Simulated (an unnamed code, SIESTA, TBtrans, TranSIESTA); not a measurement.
# Transport through 5 layers of Ag in Ta(110), on the host's in-plane sites, part 3 of 4

Which level of theory is enough for the transmission of 5 layers of Ag in Ta(110), on the host's in-plane sites? The current runs along the third cell vector; the first and last atoms are layers of the leads.

SIESTA 5.4.2, TranSIESTA 5.4.2, TBtrans 5.4.2 and the unnamed code; PBE, numerical atomic orbitals (DZP), PseudoDojo norm-conserving files converted to PSML; other levels are named step by step (the session's first sound run).

So far, transmission at the Fermi level: step 4 (T(E) at 0 V, case PBE, DZP) 0.373; step 5 (unnamed code, PBE, case plane waves) 0.369. Also open channels of the lead: step 4 1.80.

## 6. The junction at zero bias, case basis SZP

This step: PBE, numerical atomic orbitals (SZP), PseudoDojo norm-conserving files converted to PSML; open system by non-equilibrium Green functions (TranSIESTA 5.4.2).

Changed here: basis SZP. A smaller basis is cheaper as a rule and a larger one more complete; the conductance shows what that is worth. The electrode was run again at this level first.

DEV.fdf

```
SystemLabel DEV
NumberOfAtoms 18
NumberOfSpecies 2
%block ChemicalSpeciesLabel
  1 73 Ta
  2 47 Ag
%endblock ChemicalSpeciesLabel
LatticeConstant 1.0 Ang
%block LatticeVectors
  3.320000 0.000000 0.000000
  1.660000 2.347595 0.000000
  0.000000 0.000000 41.981593
%endblock LatticeVectors
AtomicCoordinatesFormat Ang
%block AtomicCoordinatesAndAtomicSpecies
  0.000000 0.000000 1.173797 1
  1.660000 0.000000 3.521392 1
  0.000000 0.000000 5.868986 1
  1.660000 0.000000 8.216581 1
  0.000000 0.000000 10.564175 1
  1.660000 0.000000 12.911770 1
  0.000000 0.000000 15.231853 2
  1.660000 0.000000 17.524426 2
  0.000000 0.000000 19.816999 2
  1.660000 0.000000 22.109572 2
  0.000000 0.000000 24.402145 2
  1.660000 0.000000 26.722228 1
  0.000000 0.000000 29.069823 1
  1.660000 0.000000 31.417417 1
  0.000000 0.000000 33.765012 1
  1.660000 0.000000 36.112606 1
  0.000000 0.000000 38.460201 1
  1.660000 0.000000 40.807795 1
%endblock AtomicCoordinatesAndAtomicSpecies
XC.Functional GGA
XC.Authors PBE
PAO.BasisSize SZP
PAO.EnergyShift 0.01 Ry
PAO.SplitNorm 0.15
Mesh.Cutoff 300 Ry
ElectronicTemperature 300 K
Spin non-polarized
MaxSCFIterations 200
SCF.MustConverge true
SCF.DM.Tolerance 0.002
SCF.H.Tolerance 0.03 eV
TS.SCF.DM.Tolerance 0.0001
TS.SCF.H.Tolerance 2.205e-04 Ry
SCF.Mixer.Method Pulay
SCF.Mixer.Weight 0.05
SCF.Mixer.History 10
WriteMullikenPop 1
%block kgrid.MonkhorstPack
  8 0 0 0.0
  0 10 0 0.0
  0 0 2 0.0
%endblock kgrid.MonkhorstPack
%block TS.Elecs
  Left
  Right
%endblock TS.Elecs
%block TS.Elec.Left
  HS ELEC.TSHS
  DM-init bulk
  chemical-potential Left
  semi-inf-direction -A3
  electrode-position 1
  bulk true
  Eta 0.0001 eV
  Out-of-core true
  tbt.Out-of-core false
%endblock TS.Elec.Left
%block TS.Elec.Right
  HS ELEC.TSHS
  DM-init bulk
  chemical-potential Right
  semi-inf-direction +A3
  electrode-position end -1
  bulk true
  Eta 0.0001 eV
  Out-of-core true
  tbt.Out-of-core false
%endblock TS.Elec.Right
%block TS.ChemPots
  Left
  Right
%endblock TS.ChemPots
%block TS.ChemPot.Left
  mu V/2
  contour.eq
    begin
      C-Left
      T-Left
    end
%endblock TS.ChemPot.Left
%block TS.Contour.C-Left
  part circle
  from -110.0 eV + V/2 to -10 kT + V/2
  points 40
  method g-legendre
%endblock TS.Contour.C-Left
%block TS.Contour.T-Left
  part tail
  from prev to inf
  points 10
  method g-fermi
%endblock TS.Contour.T-Left
%block TS.ChemPot.Right
  mu -V/2
  contour.eq
    begin
      C-Right
      T-Right
    end
%endblock TS.ChemPot.Right
%block TS.Contour.C-Right
  part circle
  from -110.0 eV - V/2 to -10 kT - V/2
  points 40
  method g-legendre
%endblock TS.Contour.C-Right
%block TS.Contour.T-Right
  part tail
  from prev to inf
  points 10
  method g-fermi
%endblock TS.Contour.T-Right
TS.Elecs.Neglect.Principal true
TS.Contours.Eq.Pole 2.5 eV
%block TS.Contours.nEq
  neq
%endblock TS.Contours.nEq
%block TS.Contour.nEq.neq
  part line
  from -|V|/2 - 5 kT to |V|/2 + 5 kT
  delta 0.02 eV
  method mid-rule
%endblock TS.Contour.nEq.neq
Diag.ParallelOverK true
SaveElectrostaticPotential true
DM.UseSaveDM true
SolutionMethod transiesta
TS.Voltage 0 eV
TS.SCF.dQ.Converge false
TS.Contours.nEq.Eta 0.005 eV
```

Started as:

```
$ OMP_NUM_THREADS=1 mpirun -n 4 siesta DEV.fdf > szp.scf0.out
```

Log:

```text
[...]
initatomlists: Number of atoms, orbitals, and projectors:     18   234   506
siesta: k-grid: Number of k-points = 93
ts: Voltage                                         =    0.0000 Volts
Attempting to read DM, EDM from TSDE file... Failed...
Attempting to read DM from file... Failed...
InitMesh: MESH = 30 x 30 x 450 = 405000
[...]
iscf     Eharris(eV)        E_KS(eV)     FreeEng(eV)     dDmax    Ef(eV) dHmax(eV)
[...]
ts-scf:   12   -48818.984784   -48818.980342   -48818.980342  0.000251 -4.375999  0.012494
[...]
ts-scf:   14   -48818.979881   -48818.980365   -48818.980365  0.000050 -4.375999  0.004611
ts-q:   158.952    50.957     1.048    50.957     1.044  0.629E-03
ts-scf:   15   -48818.980933   -48818.980627   -48818.980627  0.000018 -4.375999  0.002530
[...]
SCF Convergence by DM+H criterion
max |DM_out - DM_in|         :     0.0000178710
max |H_out - H_in|      (eV) :     0.0025300755
     Q(TS) - Q(dev)          :     0.0006292255
SCF cycle converged after 15 iterations
Total charge                  [Q]  :    264.00063
Excess charge                [dQ]  :  6.29225E-04
siesta:         Total =  -44101.572269
siesta:         Fermi =      -4.375999
Job completed
```

The open region is not held to a fixed charge; it ends 6.3e-4 electron over neutrality, which is small.

## 7. Transmission at zero bias, case basis SZP

This step: PBE, numerical atomic orbitals (SZP), PseudoDojo norm-conserving files converted to PSML; open system by non-equilibrium Green functions (TBtrans 5.4.2).

TBT.fdf

```
TS.Voltage 0 eV
%block TBT.k
  16 0 0 0.0
  0 18 0 0.0
  0 0 1 0.0
%endblock TBT.k
%block TBT.Contour.line
  from -1.02 eV to 1.02 eV
  delta 0.04 eV
  method mid-rule
%endblock TBT.Contour.line
TBT.T.Bulk true
TBT.DOS.Gf true
TBT.T.Eig 0
TBT.Elecs.Eta 0.0001 eV
%include DEV.fdf
```

Started as:

```
$ OMP_NUM_THREADS=1 mpirun -n 4 tbtrans TBT.fdf > szp.tbt0.out
```

Log:

```text
[set-up: chosen lines alone; mixer, timer, moment and ruler lines and repeats of a warning are left out throughout]
                           *  WELCOME TO TBtrans  *
reinit: Reading from file TBT.fdf
reinit: System Label: DEV
tbt: Number of transport k-points = 146
tbt: Electronic temperature (reference)             =  300.0000 K
tbt: No applied bias
tbt:           >> Electrodes <<
tbt: >> Left
tbt:   Chemical shift                               =    0.000000 eV
tbt:   Electronic temperature                       =  300.000000 K
[...]
tbt:   Electronic temperature                       =  300.000000 K
tbt:   Electrode self-energy imaginary Eta          =  0.1000E-03 eV
ts:              >> TBtrans contour <<
 Left principal cell is perfect!
 Right principal cell is perfect!
Region (10): [A]-device
  [ 5 -- 14 ]
  [ 1 -- 4 ]
  [ 5 -- 8 ]
  [ 15 -- 18 ]
  [ 11 -- 14 ]
Region (3): [TRI] device region
tbt: Estimated file size of DEV.TBT.nc: 6.741 MB
[...]
Currents (ensure entire Fermi function window):
Left -> Right, V [V] / I [A]:  0.00000     V /  0.00000     A
Left -> Right, V [V] / P [W]:  0.00000     V /  0.00000     W
```

One spin. The transmission by energy, zero at the Fermi level:

energy (eV), transmission and a bar from the least value:
```
   -1.000      0.192 ########
   -0.920      0.203 #########
   -0.800      0.219 ###########
   -0.720      0.237 #############
   -0.600      0.271 #################
   -0.520      0.318 ######################
   -0.440      0.338 ########################
   -0.320      0.354 ##########################
   -0.240      0.355 ##########################
   -0.160      0.378 ############################
   -0.080      0.392 ##############################
   -0.040      0.384 #############################
    0.000      0.369 ###########################
    0.040      0.360 ##########################
    0.160      0.337 ########################
    0.240      0.323 ######################
    0.320      0.300 ####################
    0.440      0.288 ##################
    0.520      0.280 ##################
    0.600      0.242 #############
    0.720      0.169 #####
    0.800      0.156 ####
    0.920      0.133 #
    1.000      0.123
```

The conductance is 0.370 G0, 1.4 % under that of the case PBE, DZP. Per area that is a resistance of 0.00272 Ω µm², or 2.15 fΩ m² once the contact resistance of the lead's 1.782 channels (thermal mean) is taken off.

## 8. The junction at zero bias, case two zetas on s and p semicore shells

This step: PBE, numerical atomic orbitals (DZP), PseudoDojo norm-conserving files converted to PSML; open system by non-equilibrium Green functions (TranSIESTA 5.4.2).

Changed here: two zetas on s and p semicore shells. A second zeta on the semicore shells lowers the energy and can shift d bands. The electrode was run again at this level first.

Changes to DEV.fdf since step 6:

```diff
@@ -36,3 +36,3 @@
 XC.Authors PBE
-PAO.BasisSize SZP
+PAO.BasisSize DZP
 PAO.EnergyShift 0.01 Ry
@@ -52,2 +52,22 @@
 WriteMullikenPop 1
+%block PAO.Basis
+Ta 4
+  n=5 0 2
+    0.0 0.0
+  n=6 0 2 P 1
+    0.0 0.0
+  n=5 1 2
+    0.0 0.0
+  n=5 2 2
+    0.0 0.0
+Ag 4
+  n=4 0 2
+    0.0 0.0
+  n=5 0 2 P 1
+    0.0 0.0
+  n=4 1 2
+    0.0 0.0
+  n=4 2 2
+    0.0 0.0
+%endblock PAO.Basis
 %block kgrid.MonkhorstPack
```

Started as:

```
$ OMP_NUM_THREADS=1 mpirun -n 4 siesta DEV.fdf > semicore.scf0.out
```

Log:

```text
[...]
initatomlists: Number of atoms, orbitals, and projectors:     18   414   506
siesta: k-grid: Number of k-points = 93
ts: Voltage                                         =    0.0000 Volts
Attempting to read DM, EDM from TSDE file... Failed...
Attempting to read DM from file... Failed...
InitMesh: MESH = 30 x 30 x 450 = 405000
[...]
iscf     Eharris(eV)        E_KS(eV)     FreeEng(eV)     dDmax    Ef(eV) dHmax(eV)
[...]
ts-scf:   19   -48846.780857   -48846.782578   -48846.782578  0.000075 -4.394893  0.011152
[...]
ts-scf:   21   -48846.788381   -48846.787496   -48846.787496  0.000027 -4.394893  0.003479
ts-q:   159.026    51.020     0.976    51.020     0.978  0.567E-03
ts-scf:   22   -48846.794004   -48846.790731   -48846.790731  0.000056 -4.394893  0.002669
[...]
SCF Convergence by DM+H criterion
max |DM_out - DM_in|         :     0.0000558642
max |H_out - H_in|      (eV) :     0.0026690435
     Q(TS) - Q(dev)          :     0.0005672802
SCF cycle converged after 22 iterations
Total charge                  [Q]  :    264.00057
Excess charge                [dQ]  :  5.67280E-04
siesta:         Total =  -44108.293623
siesta:         Fermi =      -4.394893
Job completed
```

The open region is not held to a fixed charge; it ends 5.7e-4 electron over neutrality, which is small.

## 9. T(E) at 0 V, case two zetas on s and p semicore shells

This step: PBE, numerical atomic orbitals (DZP), PseudoDojo norm-conserving files converted to PSML; open system by non-equilibrium Green functions (TBtrans 5.4.2).

TBT.fdf is that of step 7.

Started as:

```
$ OMP_NUM_THREADS=1 mpirun -n 4 tbtrans TBT.fdf > semicore.tbt0.out
```

Log:

```text
[set-up: chosen lines alone; mixer, timer, moment and ruler lines and repeats of a warning are left out throughout]
                           *  WELCOME TO TBtrans  *
reinit: Reading from file TBT.fdf
reinit: System Label: DEV
tbt: Number of transport k-points = 146
tbt: Electronic temperature (reference)             =  300.0000 K
tbt: No applied bias
tbt:           >> Electrodes <<
tbt: >> Left
tbt:   Chemical shift                               =    0.000000 eV
tbt:   Electronic temperature                       =  300.000000 K
[...]
tbt:   Electronic temperature                       =  300.000000 K
tbt:   Electrode self-energy imaginary Eta          =  0.1000E-03 eV
ts:              >> TBtrans contour <<
 Left principal cell is perfect!
 Right principal cell is perfect!
Region (10): [A]-device
  [ 5 -- 14 ]
  [ 1 -- 4 ]
  [ 5 -- 8 ]
  [ 15 -- 18 ]
  [ 11 -- 14 ]
Region (3): [TRI] device region
tbt: Estimated file size of DEV.TBT.nc: 11.855 MB
[...]
Currents (ensure entire Fermi function window):
Left -> Right, V [V] / I [A]:  0.00000     V /  0.00000     A
Left -> Right, V [V] / P [W]:  0.00000     V /  0.00000     W
```

One spin. Transmission against energy, zero at the Fermi level:

| energy (eV) | transmission |
| --- | --- |
| -1.000 | 0.196 |
| -0.960 | 0.196 |
| -0.880 | 0.214 |
| -0.840 | 0.210 |
| -0.800 | 0.213 |
| -0.720 | 0.249 |
| -0.680 | 0.254 |
| -0.640 | 0.264 |
| -0.560 | 0.300 |
| -0.520 | 0.320 |
| -0.440 | 0.326 |
| -0.400 | 0.342 |
| -0.360 | 0.331 |
| -0.280 | 0.361 |
| -0.240 | 0.359 |
| -0.200 | 0.364 |
| -0.120 | 0.398 |
| -0.080 | 0.395 |
| -0.040 | 0.385 |
| 0.000 | 0.373 |
| 0.040 | 0.366 |
| 0.080 | 0.353 |
| 0.120 | 0.348 |
| 0.200 | 0.320 |
| 0.240 | 0.324 |
| 0.280 | 0.311 |
| 0.360 | 0.290 |
| 0.400 | 0.283 |
| 0.440 | 0.281 |
| 0.520 | 0.282 |
| 0.560 | 0.253 |
| 0.640 | 0.221 |
| 0.680 | 0.195 |
| 0.720 | 0.174 |
| 0.800 | 0.151 |
| 0.840 | 0.145 |
| 0.880 | 0.132 |
| 0.960 | 0.125 |
| 1.000 | 0.124 |

The conductance is 0.374 G0, within 0.5 % of that of the case PBE, DZP. Per area that is a resistance of 0.00269 Ω µm², or 2.12 fΩ m² once the contact resistance of the lead's 1.783 channels (thermal mean) is taken off.

## 10. Self-consistent junction, 0 V, case functional LDA

This step: LDA, numerical atomic orbitals (DZP), PseudoDojo norm-conserving files converted to PSML; open system by non-equilibrium Green functions (TranSIESTA 5.4.2).

Changed here: functional LDA. The functional moves the levels of the channel against the Fermi level. The electrode was run again at this level first.

Changes to DEV.fdf since step 8:

```diff
@@ -34,4 +34,4 @@
 %endblock AtomicCoordinatesAndAtomicSpecies
-XC.Functional GGA
-XC.Authors PBE
+XC.Functional LDA
+XC.Authors PW92
 PAO.BasisSize DZP
@@ -52,22 +52,2 @@
 WriteMullikenPop 1
-%block PAO.Basis
-Ta 4
-  n=5 0 2
-    0.0 0.0
-  n=6 0 2 P 1
-    0.0 0.0
-  n=5 1 2
-    0.0 0.0
-  n=5 2 2
-    0.0 0.0
-Ag 4
-  n=4 0 2
-    0.0 0.0
-  n=5 0 2 P 1
-    0.0 0.0
-  n=4 1 2
-    0.0 0.0
-  n=4 2 2
-    0.0 0.0
-%endblock PAO.Basis
 %block kgrid.MonkhorstPack
```

Started as:

```
$ OMP_NUM_THREADS=1 mpirun -n 4 siesta DEV.fdf > lda.scf0.out
```

Log:

```text
[...]
initatomlists: Number of atoms, orbitals, and projectors:     18   342   506
siesta: k-grid: Number of k-points = 93
ts: Voltage                                         =    0.0000 Volts
Attempting to read DM, EDM from TSDE file... Failed...
Attempting to read DM from file... Failed...
InitMesh: MESH = 30 x 30 x 450 = 405000
[...]
iscf     Eharris(eV)        E_KS(eV)     FreeEng(eV)     dDmax    Ef(eV) dHmax(eV)
[...]
ts-scf:   16   -48797.292230   -48797.290427   -48797.290427  0.000148 -4.664204  0.010409
[...]
ts-scf:   18   -48797.307465   -48797.305343   -48797.305343  0.000026 -4.664204  0.006279
ts-q:   158.883    50.886     1.117    50.886     1.115 -0.284E-04
ts-scf:   19   -48797.311667   -48797.308514   -48797.308514  0.000050 -4.664204  0.002965
[...]
SCF Convergence by DM+H criterion
max |DM_out - DM_in|         :     0.0000497981
max |H_out - H_in|      (eV) :     0.0029653066
     Q(TS) - Q(dev)          :    -0.0000284433
SCF cycle converged after 19 iterations
Total charge                  [Q]  :    263.99997
Excess charge                [dQ]  : -2.84433E-05
siesta:         Total =  -44121.222560
siesta:         Fermi =      -4.664204
Job completed
```

The open region is not held to a fixed charge; it ends 2.8e-5 electron under neutrality, which is small.

## 11. Transmission at zero bias, case functional LDA

This step: LDA, numerical atomic orbitals (DZP), PseudoDojo norm-conserving files converted to PSML; open system by non-equilibrium Green functions (TBtrans 5.4.2).

TBT.fdf is that of step 9.

Started as:

```
$ OMP_NUM_THREADS=1 mpirun -n 4 tbtrans TBT.fdf > lda.tbt0.out
```

Log:

```text
[set-up: chosen lines alone; mixer, timer, moment and ruler lines and repeats of a warning are left out throughout]
                           *  WELCOME TO TBtrans  *
reinit: Reading from file TBT.fdf
reinit: System Label: DEV
tbt: Number of transport k-points = 146
tbt: Electronic temperature (reference)             =  300.0000 K
tbt: No applied bias
tbt:           >> Electrodes <<
tbt: >> Left
tbt:   Chemical shift                               =    0.000000 eV
tbt:   Electronic temperature                       =  300.000000 K
[...]
tbt:   Electronic temperature                       =  300.000000 K
tbt:   Electrode self-energy imaginary Eta          =  0.1000E-03 eV
ts:              >> TBtrans contour <<
 Left principal cell is perfect!
 Right principal cell is perfect!
Region (10): [A]-device
  [ 5 -- 14 ]
  [ 1 -- 4 ]
  [ 5 -- 8 ]
  [ 15 -- 18 ]
  [ 11 -- 14 ]
Region (3): [TRI] device region
tbt: Estimated file size of DEV.TBT.nc: 9.810 MB
[...]
Currents (ensure entire Fermi function window):
Left -> Right, V [V] / I [A]:  0.00000     V /  0.00000     A
Left -> Right, V [V] / P [W]:  0.00000     V /  0.00000     W
```

One spin. Table of transmission by energy, zero at the Fermi level:

| energy (eV) | transmission |
| --- | --- |
| -1.000 | 0.199 |
| -0.920 | 0.212 |
| -0.880 | 0.217 |
| -0.800 | 0.216 |
| -0.720 | 0.238 |
| -0.640 | 0.247 |
| -0.600 | 0.269 |
| -0.520 | 0.312 |
| -0.440 | 0.327 |
| -0.360 | 0.321 |
| -0.320 | 0.331 |
| -0.240 | 0.365 |
| -0.160 | 0.391 |
| -0.120 | 0.408 |
| -0.080 | 0.411 |
| -0.040 | 0.396 |
| 0.000 | 0.381 |
| 0.040 | 0.378 |
| 0.120 | 0.368 |
| 0.160 | 0.351 |
| 0.240 | 0.341 |
| 0.320 | 0.312 |
| 0.360 | 0.308 |
| 0.440 | 0.287 |
| 0.520 | 0.288 |
| 0.600 | 0.265 |
| 0.640 | 0.245 |
| 0.720 | 0.195 |
| 0.800 | 0.176 |
| 0.880 | 0.141 |
| 0.920 | 0.142 |
| 1.000 | 0.124 |

The conductance is 0.385 G0, 2.5 % over that of the case PBE, DZP. Per area that is a resistance of 0.00261 Ω µm², or 2.06 fΩ m² once the contact resistance of the lead's 1.813 channels (thermal mean) is taken off.

## 12. Self-consistent junction, 0 V, case periodic cell

This step: PBE, numerical atomic orbitals (DZP), PseudoDojo norm-conserving files converted to PSML; periodic run of the junction (SIESTA 5.4.2).

Changed here: periodic cell. A periodic run needs no contour and no self-energies in its cycle; at zero bias it agrees with the open one where the leads screen well.

Changes to DEV.fdf since step 10:

```diff
@@ -34,4 +34,4 @@
 %endblock AtomicCoordinatesAndAtomicSpecies
-XC.Functional LDA
-XC.Authors PW92
+XC.Functional GGA
+XC.Authors PBE
 PAO.BasisSize DZP
@@ -44,6 +44,4 @@
 SCF.MustConverge true
-SCF.DM.Tolerance 0.002
-SCF.H.Tolerance 0.03 eV
-TS.SCF.DM.Tolerance 0.0001
-TS.SCF.H.Tolerance 2.205e-04 Ry
+SCF.DM.Tolerance 0.0001
+SCF.H.Tolerance 0.001 eV
 SCF.Mixer.Method Pulay
@@ -141,5 +139,3 @@
 DM.UseSaveDM true
-SolutionMethod transiesta
-TS.Voltage 0 eV
-TS.SCF.dQ.Converge false
-TS.Contours.nEq.Eta 0.005 eV
+SolutionMethod diagon
+TS.HS.Save true
```

Started as:

```
$ OMP_NUM_THREADS=1 mpirun -n 4 siesta DEV.fdf > periodic.scf0.out
```

Log:

```text
[...]
initatomlists: Number of atoms, orbitals, and projectors:     18   342   506
siesta: k-grid: Number of k-points = 93
Attempting to read DM from file... Failed...
InitMesh: MESH = 30 x 30 x 450 = 405000
[...]
iscf     Eharris(eV)        E_KS(eV)     FreeEng(eV)     dDmax    Ef(eV) dHmax(eV)
[...]
scf:   49   -44105.391962   -44105.391962   -44105.433624  0.000012 -3.083470  0.001717
   scf:   50   -44105.391963   -44105.391963   -44105.433624  0.000076 -3.083595  0.001148
   scf:   51   -44105.391964   -44105.391963   -44105.433624  0.000025 -3.083634  0.001102
   scf:   52   -44105.391964   -44105.391964   -44105.433624  0.000026 -3.083656  0.000538
[...]
SCF Convergence by DM+H criterion
max |DM_out - DM_in|         :     0.0000258997
max |H_out - H_in|      (eV) :     0.0005375948
SCF cycle converged after 52 iterations
siesta:         Total =  -44105.391964
siesta:         Fermi =      -3.083656
Job completed
```

Counted from each run's Fermi level, the end layer's on-site energies lie 0.0013 eV from those of the bulk electrode, a small step on average.

(Continued in part 4 of 4.)

[Logs are printed without paths, hosts, clocks, repeated set-up lines and the standing remarks that a program may print on its own settings, such as how far it seeks lower states.]

[Hosts, paths, dates, database ids (printed as entryN), source tags and the programs' standing remarks are cut or masked in the printed files.]

[The hand estimate by Mott's formula is printed only where it lies within 25 % of the full integral.]
